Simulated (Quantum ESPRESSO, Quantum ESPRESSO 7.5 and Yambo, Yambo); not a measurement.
# Quasiparticle gap of CdBr2 (1T monolayer) in Yambo

Aim: the G0W0 gap of CdBr2 (1T monolayer) on PBE, step by step.

Program: Quantum ESPRESSO 7.5 and Yambo 5.3.0. Level of theory: PBE and many-body steps on it, plane waves. Results are calculated unless marked as measured.

## 1. Starting point

The cell holds 3 atoms: 1 Cd and 2 Br. Cell: a = 4.066 Å, b = 4.066 Å, c = 15.000 Å, α = 90.0°, β = 90.0°, γ = 120.0°. Vacuum lies along c.

The structure was relaxed with PBE. The runs that relaxed it are not among those shown.

## 2. Ground state

This step: Quantum ESPRESSO 7.5; DFT, PBE, plane waves, norm-conserving pseudopotentials.

The ground-state density comes first.

File pw.in:

```
&control
  calculation = 'scf'
  prefix = 'x'
  outdir = 'o'
  pseudo_dir = 'pseudo'
/
&system
  ibrav = 0
  nat = 3
  ntyp = 2
  ecutwfc = 94.0
  nbnd = 32
  force_symmorphic = .true.
/
&electrons
  conv_thr = 1e-10
  electron_maxstep = 80
  mixing_beta = 0.5
/
ATOMIC_SPECIES
  Cd 112.41 Cd.upf
  Br 79.904 Br.upf
CELL_PARAMETERS angstrom
  4.0655817276 0.0000000001 0.0000000000
  -2.0327908639 3.5208970573 0.0000000000
  0.0000000000 0.0000000000 15.0000000000
ATOMIC_POSITIONS crystal
  Cd 0.0000000000 0.0000000000 0.5000000000
  Br 0.3333333333 0.6666666667 0.6043317841
  Br 0.6666666667 0.3333333333 0.3956682159
K_POINTS automatic
  9 9 1 0 0 0
```

Run with:

```console
$ OMP_NUM_THREADS=1 mpirun -n 8 pw.x -nk 8 -in pw.in > pw.out
```

What it wrote:

```text
Program PWSCF v.7.5 starts

     This program is part of the open-source Quantum ESPRESSO suite
     for quantum simulation of materials; please cite
         "P. Giannozzi et al., J. Phys.:Condens. Matter 21 395502 (2009);
         "P. Giannozzi et al., J. Phys.:Condens. Matter 29 465901 (2017);
         "P. Giannozzi et al., J. Chem. Phys. 152 154105 (2020);
     in publications or presentations arising from this work. More details at
     Message from routine setup:
     using ibrav=0 with symmetry is DISCOURAGED, use correct ibrav instead

     G-vector sticks info

     bravais-lattice index     =            0
     lattice parameter (alat)  =       7.6828  a.u.
     unit-cell volume          =    1448.9850 (a.u.)^3
     number of atoms/cell      =            3
     number of atomic types    =            2
     number of electrons       =        54.00
     number of Kohn-Sham states=           32
     kinetic-energy cutoff     =      94.0000  Ry
     charge density cutoff     =     376.0000  Ry
     scf convergence threshold =      1.0E-10
     mixing beta               =       0.5000
     number of iterations used =            8  plain     mixing
     Exchange-correlation= PBE
                           (   1   4   3   4   0   0   0)

     celldm(1)=   7.682836  celldm(2)=   0.000000  celldm(3)=   0.000000
     celldm(4)=   0.000000  celldm(5)=   0.000000  celldm(6)=   0.000000

     crystal axes: (cart. coord. in units of alat)
               a(1) = (   1.000000   0.000000   0.000000 )
               a(2) = (  -0.500000   0.866025   0.000000 )
               a(3) = (   0.000000   0.000000   3.689509 )

     reciprocal axes: (cart. coord. in units 2 pi/alat)
               b(1) = (  1.000000  0.577350 -0.000000 )
               b(2) = ( -0.000000  1.154701  0.000000 )
               b(3) = (  0.000000 -0.000000  0.271039 )
     Pseudo is Norm-conserving + core correction, Zval = 20.0
     Generated using ONCVPSP code by D. R. Hamann
     Using radial grid of 1368 points,  6 beta functions with:
     Pseudo is Norm-conserving + core correction, Zval = 17.0
     Generated using ONCVPSP code by D. R. Hamann
     Using radial grid of 1098 points,  6 beta functions with:
     Cd               20.00   112.41000     Cd( 1.00)
     Br               17.00    79.90400     Br( 1.00)

     12 Sym. Ops., with inversion, found

   Cartesian axes

     site n.     atom                  positions (alat units)
         1        Cd     tau(   1) = (   0.0000000   0.0000000   1.8447545  )
         2        Br     tau(   2) = (  -0.0000000   0.5773503   2.2296875  )
         3        Br     tau(   3) = (   0.5000000   0.2886751   1.4598214  )

     number of k points=    12
                       cart. coord. in units 2pi/alat
        k(    1) = (   0.0000000   0.0000000   0.0000000), wk =   0.0246914
        k(    2) = (  -0.0000000   0.1283001   0.0000000), wk =   0.1481481
        k(    3) = (  -0.0000000   0.2566001   0.0000000), wk =   0.1481481
        k(    4) = (  -0.0000000   0.3849002   0.0000000), wk =   0.1481481
        k(    5) = (  -0.0000000   0.5132002   0.0000000), wk =   0.1481481
        k(    6) = (   0.1111111   0.1924501   0.0000000), wk =   0.1481481
        k(    7) = (   0.1111111   0.3207501   0.0000000), wk =   0.2962963
        k(    8) = (   0.1111111   0.4490502   0.0000000), wk =   0.2962963
        k(    9) = (   0.1111111   0.5773503   0.0000000), wk =   0.1481481
        k(   10) = (   0.2222222   0.3849002   0.0000000), wk =   0.1481481
        k(   11) = (   0.2222222   0.5132002   0.0000000), wk =   0.2962963
        k(   12) = (   0.3333333   0.5773503   0.0000000), wk =   0.0493827

     Dense  grid:   178489 G-vectors     FFT dimensions: (  48,  48, 180)

     Initial potential from superposition of free atoms

     starting charge      53.9997, renormalised to      54.0000
     Starting wfcs are   28 randomized atomic wfcs +    4 random wfcs

     per-process dynamical memory:   125.8 Mb

     Self-consistent Calculation

     iteration #  1     ecut=    94.00 Ry     beta= 0.50

     Threshold (ethr) on eigenvalues was too large:
     Diagonalizing with lowered threshold

     total energy              =    -892.33033172 Ry
     estimated scf accuracy    <       0.11653130 Ry

     iteration #  2     ecut=    94.00 Ry     beta= 0.50

     total energy              =    -892.36018672 Ry
     estimated scf accuracy    <       0.02598786 Ry

     iteration #  3     ecut=    94.00 Ry     beta= 0.50

     total energy              =    -892.36493815 Ry
     estimated scf accuracy    <       0.00161909 Ry

     iteration #  4     ecut=    94.00 Ry     beta= 0.50

     total energy              =    -892.36512834 Ry
     estimated scf accuracy    <       0.00011138 Ry

     iteration #  5     ecut=    94.00 Ry     beta= 0.50

     total energy              =    -892.36514470 Ry
     estimated scf accuracy    <       0.00000896 Ry

     iteration #  6     ecut=    94.00 Ry     beta= 0.50

     total energy              =    -892.36514561 Ry
     estimated scf accuracy    <       0.00000050 Ry

     iteration #  7     ecut=    94.00 Ry     beta= 0.50

     total energy              =    -892.36514572 Ry
     estimated scf accuracy    <       0.00000001 Ry

     iteration #  8     ecut=    94.00 Ry     beta= 0.50

     total energy              =    -892.36514572 Ry
     estimated scf accuracy    <          1.2E-09 Ry

     iteration #  9     ecut=    94.00 Ry     beta= 0.50

     End of self-consistent calculation

          k = 0.0000 0.0000 0.0000 ( 22317 PWs)   bands (ev):

  -102.7345 -63.8051 -63.8027 -63.8027 -61.1383 -61.1383 -61.1382 -61.1382
   -61.1104 -61.1104 -61.1103 -61.1103 -61.1007 -61.1006 -15.5059 -15.1005
    -8.8649  -8.8649  -8.7258  -8.6004  -8.6004  -4.8630  -2.6380  -2.4256
    -2.4256  -2.0572  -2.0572   1.1737   3.3234   4.8911   5.1805   6.0491

          k =-0.0000 0.1283 0.0000 ( 22277 PWs)   bands (ev):

  -102.7344 -63.8051 -63.8028 -63.8027 -61.1383 -61.1383 -61.1382 -61.1382
   -61.1104 -61.1104 -61.1103 -61.1103 -61.1007 -61.1006 -15.4645 -15.0932
    -8.8503  -8.8403  -8.7078  -8.6071  -8.6001  -4.8775  -2.7874  -2.5836
    -2.5456  -2.3254  -2.0582   1.5091   3.7508   4.8754   5.2825   5.7029

          k =-0.0000 0.2566 0.0000 ( 22301 PWs)   bands (ev):

  -102.7344 -63.8051 -63.8029 -63.8028 -61.1383 -61.1383 -61.1382 -61.1382
   -61.1104 -61.1104 -61.1103 -61.1103 -61.1007 -61.1006 -15.3553 -15.0755
    -8.8212  -8.7797  -8.6587  -8.6212  -8.5898  -4.9569  -3.4641  -2.8522
    -2.8162  -2.4643  -2.0810   1.9960   4.1638   5.1237   5.5672   5.8999

          k =-0.0000 0.3849 0.0000 ( 22290 PWs)   bands (ev):

     [... further k-points ...]

     highest occupied, lowest unoccupied level (ev):    -2.0572    1.1737

!    total energy              =    -892.36514572 Ry
     estimated scf accuracy    <          5.4E-11 Ry

     The total energy is the sum of the following terms:
     one-electron contribution =   -2180.38010528 Ry
     hartree contribution      =    1073.54918093 Ry
     xc contribution           =    -137.49603339 Ry
     ewald contribution        =     351.96181202 Ry

     convergence has been achieved in   9 iterations

     XML data file, charge density, pseudopotentials, collected wavefunctions

=------------------------------------------------------------------------------=
   JOB DONE.
=------------------------------------------------------------------------------=
```

Elapsed: 30 s, on 8 MPI ranks of Arm Neoverse V2, shared host; peak memory 1.6 GiB.

This step gave:

| Property | Result |
| --- | --- |
| total energy | -12141.2463 eV |
| gap | 3.231 eV |
| k of the valence top | 0, 0, 0 |
| k of the conduction bottom | 0, 0, 0 |
| least direct gap | 3.231 eV |

The gap is direct, at Γ.

## 3. Bands along the symmetry lines

Levels along a band path, at the cheap level, show where the edges lie and whether the meshes to come will hold them.

File pw.in:

```
&control
  calculation = 'bands'
  prefix = 'x'
  outdir = 'o'
  pseudo_dir = 'pseudo'
/
&system
  ibrav = 0
  nat = 3
  ntyp = 2
  ecutwfc = 94.0
  nbnd = 33
  force_symmorphic = .true.
/
&electrons
  conv_thr = 1e-9
  electron_maxstep = 80
  diago_full_acc = .true.
  diago_thr_init = 5e-6
/
ATOMIC_SPECIES
  Cd 112.41 Cd.upf
  Br 79.904 Br.upf
CELL_PARAMETERS angstrom
  4.0655817276 0.0000000001 0.0000000000
  -2.0327908639 3.5208970573 0.0000000000
  0.0000000000 0.0000000000 15.0000000000
ATOMIC_POSITIONS crystal
  Cd 0.0000000000 0.0000000000 0.5000000000
  Br 0.3333333333 0.6666666667 0.6043317841
  Br 0.6666666667 0.3333333333 0.3956682159
K_POINTS crystal
  25
  0.00000000 0.00000000 0.00000000 1
  0.06250000 0.00000000 0.00000000 1
  0.12500000 0.00000000 0.00000000 1
  0.18750000 0.00000000 0.00000000 1
  0.25000000 0.00000000 0.00000000 1
  0.31250000 0.00000000 0.00000000 1
  0.37500000 0.00000000 0.00000000 1
  0.43750000 0.00000000 0.00000000 1
  0.50000000 0.00000000 0.00000000 1
  0.47916667 0.04166667 0.00000000 1
  0.45833333 0.08333333 0.00000000 1
  0.43750000 0.12500000 0.00000000 1
  0.41666666 0.16666666 0.00000000 1
  0.39583333 0.20833333 0.00000000 1
  0.37500000 0.25000000 0.00000000 1
  0.35416666 0.29166666 0.00000000 1
  0.33333333 0.33333333 0.00000000 1
  0.29166666 0.29166666 0.00000000 1
  0.25000000 0.25000000 0.00000000 1
  0.20833333 0.20833333 0.00000000 1
  0.16666666 0.16666666 0.00000000 1
  0.12500000 0.12500000 0.00000000 1
  0.08333333 0.08333333 0.00000000 1
  0.04166667 0.04166667 0.00000000 1
  0.00000000 0.00000000 0.00000000 1
```

What it wrote:

```text
[banner, memory and clock lines left out]
Program PWSCF v.7.5 starts

     Atomic positions and unit cell read from directory:
     o/x.save/

     Message from routine setup:
     using ibrav=0 with symmetry is DISCOURAGED, use correct ibrav instead

     G-vector sticks info

     bravais-lattice index     =            0
     lattice parameter (alat)  =       7.6828  a.u.
     unit-cell volume          =    1448.9850 (a.u.)^3
     number of atoms/cell      =            3
     number of atomic types    =            2
     number of electrons       =        54.00
     number of Kohn-Sham states=           33
     kinetic-energy cutoff     =      94.0000  Ry
     charge density cutoff     =     376.0000  Ry
     Exchange-correlation= PBE
                           (   1   4   3   4   0   0   0)

     celldm(1)=   7.682836  celldm(2)=   0.000000  celldm(3)=   0.000000
     celldm(4)=   0.000000  celldm(5)=   0.000000  celldm(6)=   0.000000

     crystal axes: (cart. coord. in units of alat)
               a(1) = (   1.000000   0.000000   0.000000 )
               a(2) = (  -0.500000   0.866025   0.000000 )
               a(3) = (   0.000000   0.000000   3.689509 )

     reciprocal axes: (cart. coord. in units 2 pi/alat)
               b(1) = (  1.000000  0.577350 -0.000000 )
               b(2) = ( -0.000000  1.154701  0.000000 )
               b(3) = (  0.000000 -0.000000  0.271039 )
     Pseudo is Norm-conserving + core correction, Zval = 20.0
     Generated using ONCVPSP code by D. R. Hamann
     Using radial grid of 1368 points,  6 beta functions with:
     Pseudo is Norm-conserving + core correction, Zval = 17.0
     Generated using ONCVPSP code by D. R. Hamann
     Using radial grid of 1098 points,  6 beta functions with:
     Cd               20.00   112.41000     Cd( 1.00)
     Br               17.00    79.90400     Br( 1.00)

     12 Sym. Ops., with inversion, found

   Cartesian axes

     site n.     atom                  positions (alat units)
         1        Cd     tau(   1) = (   0.0000000   0.0000000   1.8447545  )
         2        Br     tau(   2) = (  -0.0000000   0.5773503   2.2296875  )
         3        Br     tau(   3) = (   0.5000000   0.2886751   1.4598214  )

     number of k points=    25
                       cart. coord. in units 2pi/alat
        k(    1) = (   0.0000000   0.0000000   0.0000000), wk =   0.0800000
        k(    2) = (   0.0625000   0.0360844   0.0000000), wk =   0.0800000
        k(    3) = (   0.1250000   0.0721688   0.0000000), wk =   0.0800000
[...]
[... 13 further rows ...]
        k(   24) = (   0.0416667   0.0721688   0.0000000), wk =   0.0800000
        k(   25) = (   0.0000000   0.0000000   0.0000000), wk =   0.0800000

     Dense  grid:   178489 G-vectors     FFT dimensions: (  48,  48, 180)

     The potential is recalculated from file :
     o/x.save/charge-density

     Starting wfcs are   28 randomized atomic wfcs +    5 random wfcs

     Band Structure Calculation

     End of band structure calculation

          k = 0.0000 0.0000 0.0000 ( 22317 PWs)   bands (ev):

  -102.7345 -63.8052 -63.8028 -63.8028 -61.1382 -61.1382 -61.1382 -61.1382
   -61.1103 -61.1103 -61.1103 -61.1103 -61.1006 -61.1006 -15.5059 -15.1005
    -8.8650  -8.8650  -8.7258  -8.6004  -8.6004  -4.8630  -2.6380  -2.4256
[...]
6.0490

          k = 0.0625 0.0361 0.0000 ( 22305 PWs)   bands (ev):

[...]
6.1076

          k = 0.1250 0.0722 0.0000 ( 22259 PWs)   bands (ev):

[...]
6.2623

[...]
k = 0.0417 0.0722 0.0000 ( 22295 PWs)   bands (ev):

[...]
6.1274

          k = 0.0000 0.0000 0.0000 ( 22317 PWs)   bands (ev):

[...]
-8.8650  -8.8650  -8.7258  -8.6004  -8.6004  -4.8630  -2.6380  -2.4256
    -2.4256  -2.0572  -2.0572   1.1738   3.3235   4.8911   5.1805   6.0490
     6.0490

     XML data file, pseudopotentials, collected wavefunctions
```

It took 18 s on 8 MPI ranks; peak memory 1.3 GiB; 2.3 min of CPU time.

This step gave:

- gap: 3.230 eV
- k of the valence top: 0.0625, 0, 0
- k of the conduction bottom: 0, 0, 0
- least direct gap: 3.231 eV

The gap is 3.230 eV, −0.001 eV from the run before at this level.

Electronic bands along the path, in eV, zero at the top of the highest filled band:

| point | band 24 | band 25 | band 26 | band 27 | band 28 | band 29 | band 30 | band 31 |
| --- | --- | --- | --- | --- | --- | --- | --- | --- |
| Γ | -0.37 | -0.37 | 0.00 | 0.00 | 3.23 | 5.38 | 6.95 | 7.24 |
| halfway | -0.91 | -0.83 | -0.38 | -0.03 | 4.10 | 6.21 | 7.39 | 7.71 |
| M | -1.23 | -1.19 | -0.22 | -0.09 | 3.77 | 6.20 | 8.21 | 8.25 |
| halfway | -1.61 | -1.28 | -0.34 | -0.21 | 4.12 | 6.86 | 7.97 | 8.51 |
| K | -1.98 | -1.64 | -0.33 | -0.33 | 4.36 | 7.56 | 7.56 | 8.96 |
| halfway | -1.40 | -0.70 | -0.36 | -0.21 | 4.25 | 6.84 | 7.05 | 7.89 |
| Γ | -0.37 | -0.37 | 0.00 | 0.00 | 3.23 | 5.38 | 6.95 | 7.24 |

## 4. Empty states on the mesh, 6×6×1 mesh, 443 bands

The sums over transitions need many empty states on a uniform mesh; this step solves for them.

File pw.in:

```
&control
  calculation = 'nscf'
  prefix = 'x'
  outdir = 'o'
  pseudo_dir = 'pseudo'
/
&system
  ibrav = 0
  nat = 3
  ntyp = 2
  ecutwfc = 94.0
  nbnd = 443
  force_symmorphic = .true.
/
&electrons
  conv_thr = 1e-9
  electron_maxstep = 80
  diago_full_acc = .true.
  diago_thr_init = 5e-6
/
ATOMIC_SPECIES
  Cd 112.41 Cd.upf
  Br 79.904 Br.upf
CELL_PARAMETERS angstrom
  4.0655817276 0.0000000001 0.0000000000
  -2.0327908639 3.5208970573 0.0000000000
  0.0000000000 0.0000000000 15.0000000000
ATOMIC_POSITIONS crystal
  Cd 0.0000000000 0.0000000000 0.5000000000
  Br 0.3333333333 0.6666666667 0.6043317841
  Br 0.6666666667 0.3333333333 0.3956682159
K_POINTS automatic
  6 6 1 0 0 0
```

Run with:

```console
$ OMP_NUM_THREADS=1 mpirun -n 8 pw.x -nk 4 -in pw.in > pw.out
```

What it wrote:

```text
[banner, memory and clock lines left out]
Program PWSCF v.7.5 starts

     Atomic positions and unit cell read from directory:
     o/x.save/

     Message from routine setup:
     using ibrav=0 with symmetry is DISCOURAGED, use correct ibrav instead

     bravais-lattice index     =            0
     lattice parameter (alat)  =       7.6828  a.u.
     unit-cell volume          =    1448.9850 (a.u.)^3
     number of atoms/cell      =            3
     number of atomic types    =            2
     number of electrons       =        54.00
     number of Kohn-Sham states=          443
     kinetic-energy cutoff     =      94.0000  Ry
     charge density cutoff     =     376.0000  Ry
     Exchange-correlation= PBE
                           (   1   4   3   4   0   0   0)

     celldm(1)=   7.682836  celldm(2)=   0.000000  celldm(3)=   0.000000
     celldm(4)=   0.000000  celldm(5)=   0.000000  celldm(6)=   0.000000

     crystal axes: (cart. coord. in units of alat)
               a(1) = (   1.000000   0.000000   0.000000 )
               a(2) = (  -0.500000   0.866025   0.000000 )
               a(3) = (   0.000000   0.000000   3.689509 )

     reciprocal axes: (cart. coord. in units 2 pi/alat)
               b(1) = (  1.000000  0.577350 -0.000000 )
               b(2) = ( -0.000000  1.154701  0.000000 )
               b(3) = (  0.000000 -0.000000  0.271039 )
     Pseudo is Norm-conserving + core correction, Zval = 20.0
     Generated using ONCVPSP code by D. R. Hamann
     Using radial grid of 1368 points,  6 beta functions with:
     Pseudo is Norm-conserving + core correction, Zval = 17.0
     Generated using ONCVPSP code by D. R. Hamann
     Using radial grid of 1098 points,  6 beta functions with:
     Cd               20.00   112.41000     Cd( 1.00)
     Br               17.00    79.90400     Br( 1.00)

     12 Sym. Ops., with inversion, found

   Cartesian axes

     site n.     atom                  positions (alat units)
         1        Cd     tau(   1) = (   0.0000000   0.0000000   1.8447545  )
         2        Br     tau(   2) = (  -0.0000000   0.5773503   2.2296875  )
         3        Br     tau(   3) = (   0.5000000   0.2886751   1.4598214  )

     number of k points=     7
                       cart. coord. in units 2pi/alat
        k(    1) = (   0.0000000   0.0000000   0.0000000), wk =   0.0555556
        k(    2) = (  -0.0000000   0.1924501   0.0000000), wk =   0.3333333
        k(    3) = (  -0.0000000   0.3849002   0.0000000), wk =   0.3333333
        k(    4) = (   0.0000000  -0.5773503   0.0000000), wk =   0.1666667
        k(    5) = (   0.1666667   0.2886751   0.0000000), wk =   0.3333333
        k(    6) = (   0.1666667   0.4811252   0.0000000), wk =   0.6666667
        k(    7) = (   0.3333333   0.5773503   0.0000000), wk =   0.1111111

     Dense  grid:   178489 G-vectors     FFT dimensions: (  48,  48, 180)

     The potential is recalculated from file :
     o/x.save/charge-density

     Starting wfcs are   28 randomized atomic wfcs +  415 random wfcs

     Band Structure Calculation

     End of band structure calculation

          k = 0.0000 0.0000 0.0000 ( 22317 PWs)   bands (ev):

  -102.7345 -63.8052 -63.8028 -63.8028 -61.1382 -61.1382 -61.1382 -61.1382
   -61.1103 -61.1103 -61.1103 -61.1103 -61.1006 -61.1006 -15.5059 -15.1005
    -8.8650  -8.8650  -8.7258  -8.6004  -8.6004  -4.8630  -2.6380  -2.4256
[...]
[... 44 further rows ...]
[...]
90.8990  91.1134  91.1134

          k =-0.0000 0.1925 0.0000 ( 22287 PWs)   bands (ev):

[...]
[... 44 further rows ...]
[...]
90.2773  90.4376  90.4808

          k =-0.0000 0.3849 0.0000 ( 22290 PWs)   bands (ev):

[...]
22.2656  22.3219  22.3599  22.6886  23.5757  23.7218  24.0143  24.0971
     [... 44 further rows ...]
    88.9727  88.9867  89.0920  89.1461  89.2333  89.4799  89.5895  89.6125
    89.7614  89.8125  89.9990

          k = 0.0000-0.5774 0.0000 ( 22316 PWs)   bands (ev):

     [... further k-points ...]

     highest occupied, lowest unoccupied level (ev):    -2.0572    1.1738

     XML data file, pseudopotentials, collected wavefunctions
```

It took 3.9 min on 8 MPI ranks; peak memory 3.9 GiB; 29 min of CPU time.

This step gave:

```yaml
gap: 3.231 eV
k_of_the_valence_top: 0, 0, 0
k_of_the_conduction_bottom: 0, 0, 0
least_direct_gap: 3.231 eV
k_points_computed: 7
lowest_point_of_the_top_converged_band_above_the_valence_top: 90.5669 eV
```

On this mesh the gap is 3.231 eV.

(Continued in part 2 of 2.)

[Paths, hosts, dates, memory and timing lines, banners, echoed tables and standing remarks are left out of the program output.]

[Logs are printed without paths, hosts, clocks, repeated set-up lines and the standing remarks that a program may print on its own settings, such as how far it seeks lower states.]

[Runs of the session that timed out or met a known fault of the program may be left out.]

[Hosts, paths, dates, database ids (printed as entryN), source tags and the programs' standing remarks are cut or masked in the printed files.]
